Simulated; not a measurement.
# Gate voltage at the highest density: 2H-CrTe2 monolayer

A layer charged from two gates alike needs a voltage that grows with the carrier density; the slope is e over the total capacitance.

**Method.** Plane waves with PAW datasets (the program's set soft_2), PBEsol-D3(BJ); isolated slab, charged sheets 4.5 Å from the outer atoms behind model barriers, atoms held, Fermi-Dirac smearing of 0.05 eV. The voltage is that of the gates (their mean) against the layer's Fermi level, from the uncharged case, which has a gap of 0.64 eV.

| run | added electrons (10¹³ per cm²) | gate voltage (V) |
| --- | --- | --- |
| run 1 | 1.00 | 0.53 |
| run 2 | 3.00 | 1.17 |
| run 3 | 10.00 | ? |

Q: Estimate the withheld value from the rows shown.

Two rows fix a line: slope = (1.17 − 0.53) / (3.00 − 1.00) = 0.3200, intercept 0.2100. The capacitance is 1.602/0.3200 = 5.01 µF/cm², against 3.94 µF/cm² for plates 4.5 Å apart in vacuum on both sides; it is the larger, as where the added charge has its centre outside the outer atoms (not examined here). The intercept is mostly the shift of the Fermi level from inside the gap to the band edge. At 10.00 it gives 0.3200 × 10.00 + 0.2100 = 3.41 V, beyond the rows fitted. Rounding of the rows alone allows about ±0.040 V there; two rows can't show whether the line holds.

The run itself gives 3.25 V: a miss of −0.16 V, or 4.9 % of the value. The capacitance rises towards the highest density.

**Limits.** The gates are model sheets, not atoms, and low densities sample few k-points. Spin-orbit coupling is left out, which changes the bands of elements this heavy.

Wall times in the study that this comes from, which may hold more runs than are used here (PBEsol-D3(BJ), CrTe2, 3 atoms, cutoff 420 eV), all on 4 threads of Arm Neoverse V2, shared host:

| run | charge | k-mesh | wall time |
| --- | --- | --- | --- |
| cell relaxation | 0 | 12×12×1 | 35 s |
| SCF, bands and DOS | 0 | 36×36×1 | 48 s |
| SCF | -0.009844 | 36×36×1 | 50 s |
| SCF | +0.009844 | 36×36×1 | 53 s |
| SCF | -0.02953 | 36×36×1 | 51 s |
| SCF | +0.02953 | 36×36×1 | 50 s |
| SCF, bands and DOS | -0.098436 | 36×36×1 | 50 s |
| SCF, bands and DOS | +0.098436 | 36×36×1 | 54 s |
| relaxation of atoms | +0.098436 | 18×18×1 | 30 s |
| relaxation of atoms | -0.098436 | 18×18×1 | 26 s |
